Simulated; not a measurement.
# Simulated STM of Cr(110)-(2x1)-Ge surface alloy, part 2 of 2

What would an STM show on Cr(110)-(2x1)-Ge surface alloy at several biases?

Plane-wave DFT, r2SCAN, built-in PAW (the session's first sound run).

So far, work function, upper face (eV): step 2 (relaxing the slab) 4.28; step 3 (band densities for the images) 4.28.

## (4) Another functional: hamiltonian.xc = "lda"

This step: plane-wave DFT, LDA, built-in PAW; Tersoff-Hamann images, but for the change named below.

The geometry is kept and the functional is LDA; other changes against the main runs: but for the change named below files and cutoff 500 → 420.

input.yaml reads:

```yaml
crystal:
  lattice:
    - [4.9883063258, 0.0, 0.0]
    - [0.8313843876, 2.3515101531, 0.0]
    - [0.0, 0.0, 23.4094025895]
  atoms:
    - { symbol: Cr, position: [0.0, 0.0, 0.3631019616] }
    - { symbol: Cr, position: [0.5, 0.0, 0.3631019616] }
    - { symbol: Cr, position: [0.25, 0.5, 0.4500955327] }
    - { symbol: Cr, position: [0.75, 0.5, 0.4500955327] }
    - { symbol: Cr, position: [-0.001853986, -0.0232467012, 0.5347128803] }
    - { symbol: Cr, position: [0.501853986, 0.0232467012, 0.5347128803] }
    - { symbol: Cr, position: [0.25, 0.5, 0.6139015182] }
    - { symbol: Ge, position: [0.75, 0.5, 0.6275788891] }
kpoints:
  mp_grid: { grid: [14, 26, 1] }
hamiltonian:
  xc: lda
scf:
  occupations: { method: fermi_dirac, width: 0.05 }
  convergence: { dr2_threshold: 1.0e-09 }
  n_extra_bands: 18
efield:
  axis: 3
  dipole_correction: true
  ramp_position: 0.97
  ramp_width: 0.06
output:
  band_densities: [{ e_range: [-0.4, 0] }, { e_range: [0, 0.4] }]
  write_potential: true
  write_density: true
  volumetric_format: npy
```

The run is started by

```sh
> dft run input.yaml --threads 4 --pin off --max-ram 6144MiB --backend cpu --events-out ev --progress --plain --runs-dir out
```

It took 2.9 min on 4 threads of Arm Neoverse V1, shared host; peak memory 3.6 GiB; 11 min of CPU time.

This step gave:

- energy at zero smearing: -27472.5597 eV
- work function, upper face: 4.535 eV
- work function, lower face: 5.127 eV
- dipole along the normal: 0.03840 e·Å
- decay constant at -0.4 V: 1.201 Å⁻¹
- decay constant at +0.4 V: 1.141 Å⁻¹
- step between the vacuum levels: -0.5924 eV

Tip height over the top atom over a1 and a2. Constant current at the density 1.128e-04 e/Å^3, sample bias -0.4 V.

Ten even steps from '_' (2.78 Å) to '@' (3.15 Å):
```
++##%%@@@@@@@@%%##++==::..____..::==
++##%%@@@@@@@@%%##++==::..____..::==
++##%%@@@@@@@@%%##++==::..____..::==
++##%%@@@@@@@@%%##++==::______..::==
++##%%@@@@@@@@%%##++==::______..::==
++##%%@@@@@@@@%%##++==::______..::==
++##%%@@@@@@@@%%##++==::______..::==
++##%%@@@@@@@@%%##++==::________::==
++##%%@@@@@@@@%%##++==::________::==
++##%%@@@@@@@@%%##++==::________::==
++##%%@@@@@@@@%%##++==::..______::==
++##%%@@@@@@@@%%##++==::..______::==
++##%%@@@@@@@@%%##++==::..______::==
++##%%@@@@@@@@%%##++==::..______::==
++##%%@@@@@@@@%%##++==::..____..::==
++##%%@@@@@@@@%%##++==::..____..::==
++##%%@@@@@@@@%%##++==::..____..::==
++##%%@@@@@@@@%%##++==::..____..::==
```
Columns: a1 from 0 to 0.944; rows upwards: a2 from 0 to 0.944.

Tip height over the top atom over a1 and a2. Constant current at the density 1.733e-04 e/Å^3, sample bias +0.4 V.

Ten even steps from '_' (2.66 Å) to '@' (3.19 Å):
```
**##%%@@@@@@@@%%##**==::________::==
**##%%@@@@@@@@%%##**==::______..::==
**##%%@@@@@@@@%%##**==::..____..::==
**##%%@@@@@@@@%%##**==::..____..::==
**##%%@@@@@@@@%%##**==::..____..::==
**##%%@@@@@@@@%%##**==::..____..--==
**##%%@@@@@@@@%%##**==::..____..--==
**##%%@@@@@@@@%%##**==--..____..--==
**##%%@@@@@@@@%%##**==--..____..--==
**##%%@@@@@@@@%%##**==--..____..--==
**##%%@@@@@@@@%%##**==--..____..::==
**##%%@@@@@@@@%%##**==--..____..::==
**##%%@@@@@@@@%%##**==::..____..::==
**##%%@@@@@@@@%%##**==::..____..::==
**##%%@@@@@@@@%%##**==::..____..::==
**##%%@@@@@@@@%%##**==::..______::==
**##%%@@@@@@@@%%##**==::________::==
**##%%@@@@@@@@%%##**==::________::==
```
Columns: a1 from 0 to 0.944; rows upwards: a2 from 0 to 0.944.

The work function comes to 4.53 eV, +0.26 eV from the first level.

## (5) Another functional: hamiltonian.xc = "rpbe"

This step: plane-wave DFT, RPBE, built-in PAW; Tersoff-Hamann images, but for the change named below.

The geometry is kept and the functional is RPBE; other changes against the main runs: but for the change named below files and cutoff 500 → 420.

input.yaml: that of step 4 with these lines changed.

```diff
@@ -17,3 +17,3 @@
 hamiltonian:
-  xc: lda
+  xc: rpbe
 scf:
```

The job ended after 2.9 min (4 threads; peak memory 3.6 GiB; 11 min of CPU time).

This step gave:

```yaml
energy_at_zero_smearing: -27972.8321 eV
work_function_upper_face: 4.102 eV
work_function_lower_face: 4.714 eV
dipole_along_the_normal: 0.03965 e·Å
decay_constant_at_minus_0p4_v: 1.128 Å⁻¹
decay_constant_at_plus_0p4_v: 1.069 Å⁻¹
step_between_the_vacuum_levels: -0.6117 eV
```

Tip height over the top atom over a1 and a2. Constant current at the density 1.222e-04 e/Å^3, sample bias -0.4 V.

Values in Å, 12 rows by 16 columns, each cell a mean:
```
3.01 3.07 3.11 3.14 3.15 3.14 3.11 3.06 2.99 2.92 2.85 2.81 2.80 2.82 2.86 2.93
3.01 3.07 3.11 3.14 3.15 3.14 3.11 3.06 2.99 2.92 2.85 2.81 2.79 2.82 2.86 2.93
3.01 3.06 3.11 3.14 3.15 3.14 3.11 3.06 2.99 2.91 2.85 2.80 2.79 2.81 2.86 2.93
3.01 3.06 3.11 3.14 3.15 3.14 3.11 3.06 2.99 2.91 2.84 2.80 2.78 2.81 2.86 2.93
3.00 3.06 3.11 3.13 3.14 3.13 3.11 3.06 2.99 2.91 2.84 2.79 2.78 2.80 2.86 2.93
3.00 3.06 3.11 3.13 3.14 3.13 3.10 3.06 2.99 2.92 2.85 2.79 2.78 2.80 2.85 2.92
3.00 3.06 3.11 3.14 3.14 3.13 3.10 3.06 2.99 2.92 2.85 2.80 2.78 2.80 2.85 2.92
3.00 3.06 3.11 3.14 3.14 3.13 3.11 3.06 2.99 2.92 2.85 2.80 2.78 2.80 2.85 2.92
3.00 3.06 3.11 3.14 3.15 3.14 3.11 3.06 2.99 2.92 2.86 2.81 2.79 2.80 2.85 2.92
3.00 3.07 3.11 3.14 3.15 3.14 3.11 3.06 2.99 2.92 2.86 2.81 2.79 2.81 2.85 2.92
3.00 3.07 3.11 3.14 3.15 3.14 3.11 3.06 2.99 2.92 2.86 2.81 2.80 2.81 2.86 2.92
3.00 3.07 3.11 3.14 3.15 3.14 3.11 3.06 2.99 2.92 2.86 2.81 2.80 2.81 2.86 2.93
```
Columns: a1 from 0 to 0.944; rows upwards: a2 from 0 to 0.944.

Tip height over the top atom over a1 and a2. Constant current at the density 1.929e-04 e/Å^3, sample bias +0.4 V.

Ten even steps from '_' (2.63 Å) to '@' (3.20 Å):
```
**##%%@@@@@@@@%%##**==::______..::==
**##%%@@@@@@@@%%##**==::..____..::==
**##%%@@@@@@@@%%##**==::..____..::==
**##%%@@@@@@@@%%##**==::..____..::==
**##%%@@@@@@@@%%##**==::..____..--==
**##%%@@@@@@@@%%##**==--..____..--==
**##%%@@@@@@@@%%##**==--..____..--==
**##%%@@@@@@@@%%##**==--........--==
**##%%@@@@@@@@%%##**==--........--==
**##%%@@@@@@@@%%##**==--........--==
**##%%@@@@@@@@%%##**==--..____..--==
**##%%@@@@@@@@%%##**==--..____..--==
**##%%@@@@@@@@%%##**==--..____..::==
**##%%@@@@@@@@%%##**==::..____..::==
**##%%@@@@@@@@%%##**==::..____..::==
**##%%@@@@@@@@%%##**==::..____..::==
**##%%@@@@@@@@%%##**==::..______::==
**##%%@@@@@@@@%%##**==::________::==
```
Columns: a1 from 0 to 0.944; rows upwards: a2 from 0 to 0.944.

The work function comes to 4.10 eV, -0.17 eV from the first level.

## (6) A changed input

This step: plane-wave DFT, r2SCAN, built-in PAW; Tersoff-Hamann images.

A run with a changed input: it repeats the earlier run that gave the images with kpoints.mp_grid.grid from [14, 26, 1] to [3, 6, 1]; its output block differs too.

input.yaml: that of step 5 with these lines changed.

```diff
@@ -15,5 +15,5 @@
 kpoints:
-  mp_grid: { grid: [14, 26, 1] }
+  mp_grid: { grid: [3, 6, 1] }
 hamiltonian:
-  xc: rpbe
+  xc: r2scan
 scf:
```

Wall time 22 s (4 threads); peak memory 1.3 GiB; 87 s of CPU time.

```csv
quantity,this run,earlier run,difference
"work function, upper face (eV)",4.231,4.277,-0.046
"work function, lower face (eV)",4.834,4.947,-0.11
dipole along the normal (e·Å),0.03914,0.04345,-0.0043
decay constant at -0.4 V (Å⁻¹),1.238,1.190,0.048
"corrugation at -0.4 V, setpoint from 3 Å (Å)",0.7380,0.3844,0.35
decay constant at +0.4 V (Å⁻¹),1.103,1.134,-0.031
"corrugation at +0.4 V, setpoint from 3 Å (Å)",0.2290,0.5846,-0.36
```

What moves beyond 0.01 in its unit (for the dipole 0.5 % and 5e-5 e·Å, for corrugations under 0.1 Å a tenth of their size): corrugation at +0.4 V, setpoint from 3 Å (-0.356 Å), corrugation at -0.4 V, setpoint from 3 Å (+0.354 Å), dipole along the normal (-0.00431 e·Å), work function, lower face (-0.113 eV) and decay constant at -0.4 V (+0.0484 Å⁻¹), among others.

The change shows in the results, which are not taken further.

## (7) Varying the input: hamiltonian.xc = "pbe"

This step: plane-wave DFT, r2SCAN, built-in PAW; Tersoff-Hamann images, but for the change named below.

Another changed input: it repeats the earlier run that gave the images with hamiltonian.xc from r2scan to pbe; its output block differs too.

input.yaml: that of step 6 with these lines changed.

```diff
@@ -15,5 +15,5 @@
 kpoints:
-  mp_grid: { grid: [3, 6, 1] }
+  mp_grid: { grid: [14, 26, 1] }
 hamiltonian:
-  xc: r2scan
+  xc: pbe
 scf:
```

Elapsed: 2.8 min, on 4 threads; peak memory 3.6 GiB.

Numbers from this step:

```yaml
energy_at_zero_smearing: -27935.4105 eV
work_function_upper_face: 4.239 eV
work_function_lower_face: 4.858 eV
dipole_along_the_normal: 0.04015 e·Å
decay_constant_at_minus_0p4_v: 1.153 Å⁻¹
decay_constant_at_plus_0p4_v: 1.094 Å⁻¹
step_between_the_vacuum_levels: -0.6193 eV
```

Tip height over the top atom over a1 and a2. Constant current at the density 1.186e-04 e/Å^3, sample bias -0.4 V.

Ten even steps from '0' (2.77 Å) to '9' (3.15 Å):
```
578999987542100124
578999987542100124
578999987542100124
578999987542000124
578999987542000124
578999987542000124
578999987542000124
578999987542000024
578999987542000024
578999987542000024
578999987542100024
578999987542100024
578999987542100024
578999987542100024
578999987542100124
578999987542100124
578999987542100124
578999987542100124
```
Columns: a1 from 0 to 0.944; rows upwards: a2 from 0 to 0.944.

Tip height over the top atom over a1 and a2. Constant current at the density 1.800e-04 e/Å^3, sample bias +0.4 V.

Values in Å, 12 rows by 16 columns, each cell a mean:
```
3.00 3.08 3.14 3.18 3.19 3.18 3.14 3.07 2.97 2.86 2.76 2.67 2.65 2.68 2.77 2.88
3.00 3.08 3.15 3.18 3.19 3.18 3.14 3.08 2.98 2.87 2.76 2.68 2.66 2.69 2.78 2.88
3.00 3.09 3.15 3.18 3.20 3.18 3.14 3.08 2.98 2.87 2.77 2.69 2.67 2.70 2.79 2.89
3.01 3.09 3.15 3.19 3.20 3.18 3.14 3.08 2.98 2.88 2.78 2.71 2.68 2.72 2.80 2.90
3.01 3.09 3.15 3.19 3.20 3.18 3.15 3.08 2.99 2.89 2.79 2.72 2.69 2.72 2.80 2.90
3.01 3.09 3.15 3.19 3.20 3.18 3.15 3.09 2.99 2.89 2.79 2.72 2.70 2.73 2.80 2.90
3.01 3.09 3.15 3.19 3.20 3.18 3.15 3.09 2.99 2.89 2.79 2.72 2.69 2.72 2.80 2.90
3.01 3.09 3.15 3.19 3.20 3.18 3.15 3.08 2.99 2.89 2.79 2.71 2.69 2.72 2.79 2.89
3.00 3.09 3.15 3.18 3.20 3.18 3.14 3.08 2.99 2.88 2.78 2.70 2.67 2.70 2.78 2.89
3.00 3.08 3.15 3.18 3.19 3.18 3.14 3.08 2.98 2.88 2.77 2.69 2.66 2.69 2.77 2.88
2.99 3.08 3.14 3.18 3.19 3.18 3.14 3.08 2.98 2.87 2.76 2.68 2.65 2.68 2.77 2.88
2.99 3.08 3.14 3.18 3.19 3.18 3.14 3.07 2.97 2.87 2.76 2.67 2.64 2.68 2.77 2.88
```
Columns: a1 from 0 to 0.944; rows upwards: a2 from 0 to 0.944.

```csv
quantity,this run,earlier run,difference
"work function, upper face (eV)",4.239,4.277,-0.038
"work function, lower face (eV)",4.858,4.947,-0.089
dipole along the normal (e·Å),0.04015,0.04345,-0.0033
decay constant at -0.4 V (Å⁻¹),1.153,1.190,-0.037
"corrugation at -0.4 V, setpoint from 3 Å (Å)",0.3846,0.3844,1.6e-4
decay constant at +0.4 V (Å⁻¹),1.094,1.134,-0.039
"corrugation at +0.4 V, setpoint from 3 Å (Å)",0.5650,0.5846,-0.020
```

What moves beyond 0.01 in its unit (for the dipole 0.5 % and 5e-5 e·Å, for corrugations under 0.1 Å a tenth of their size): dipole along the normal (-0.0033 e·Å), work function, lower face (-0.0893 eV), decay constant at +0.4 V (-0.0394 Å⁻¹), work function, upper face (-0.0384 eV) and decay constant at -0.4 V (-0.0371 Å⁻¹), among others.

## (8) Summary of results

```json
{
 "work function": "4.28 eV",
 "filled states, sample bias -0.05 V, setpoint the mean density at 3 Å": "corrugation 0.44 Å, highest 1.2 Å off the nearest upper atom (Cr)",
 "filled states, sample bias -0.05 V, setpoint the mean density at 4.5 Å": "corrugation 0.39 Å, highest over Cr",
 "filled states, sample bias -0.4 V, setpoint the mean density at 3 Å": "corrugation 0.38 Å, highest 1.2 Å off the nearest upper atom (Cr)",
 "filled states, sample bias -0.4 V, setpoint the mean density at 4.5 Å": "corrugation 0.32 Å, highest 1.2 Å off the nearest upper atom (Cr)",
 "filled states, sample bias -1.2 V, setpoint the mean density at 3 Å": "corrugation 0.28 Å, highest 1.2 Å off the nearest upper atom (Cr)",
 "filled states, sample bias -1.2 V, setpoint the mean density at 4.5 Å": "corrugation 0.25 Å, highest 1.2 Å off the nearest upper atom (Cr)",
 "empty states, sample bias +0.05 V, setpoint the mean density at 3 Å": "corrugation 0.47 Å, highest over Cr",
 "empty states, sample bias +0.05 V, setpoint the mean density at 4.5 Å": "corrugation 0.35 Å, highest over Cr",
 "empty states, sample bias +0.4 V, setpoint the mean density at 3 Å": "corrugation 0.58 Å, highest over Cr",
 "empty states, sample bias +0.4 V, setpoint the mean density at 4.5 Å": "corrugation 0.45 Å, highest over Cr",
 "empty states, sample bias +1.2 V, setpoint the mean density at 3 Å": "corrugation 0.42 Å, highest over Cr",
 "empty states, sample bias +1.2 V, setpoint the mean density at 4.5 Å": "corrugation 0.31 Å, highest over Cr"
}
```

In words: The bright spots lie over a site between the upper atoms or, by bias and height, over Cr in the filled states and over Cr in the empty states, with corrugations from 0.25 to 0.58 Å. Between 3 and 5 Å the density falls as exp(−2κz) with κ from 1.11 to 1.23 Å⁻¹, so the current drops by a factor of 9.1 to 12 per ångström. Windows of 0.1 eV or less hold few states of the mesh, so their images are sensitive to sampling. The Tersoff-Hamann model takes an s-wave tip and leaves out forces between tip and sample. The in-plane cell was held at the value typed in, not relaxed. The main runs have no spin polarisation; a magnetic state could lie lower and would change these results. Spin-orbit coupling is left out.

[Logs are printed without paths, hosts, clocks, repeated set-up lines and the standing remarks that a program may print on its own settings, such as how far it seeks lower states.]

[Hosts, paths, dates, database ids (printed as entryN), source tags and the programs' standing remarks are cut or masked in the printed files.]
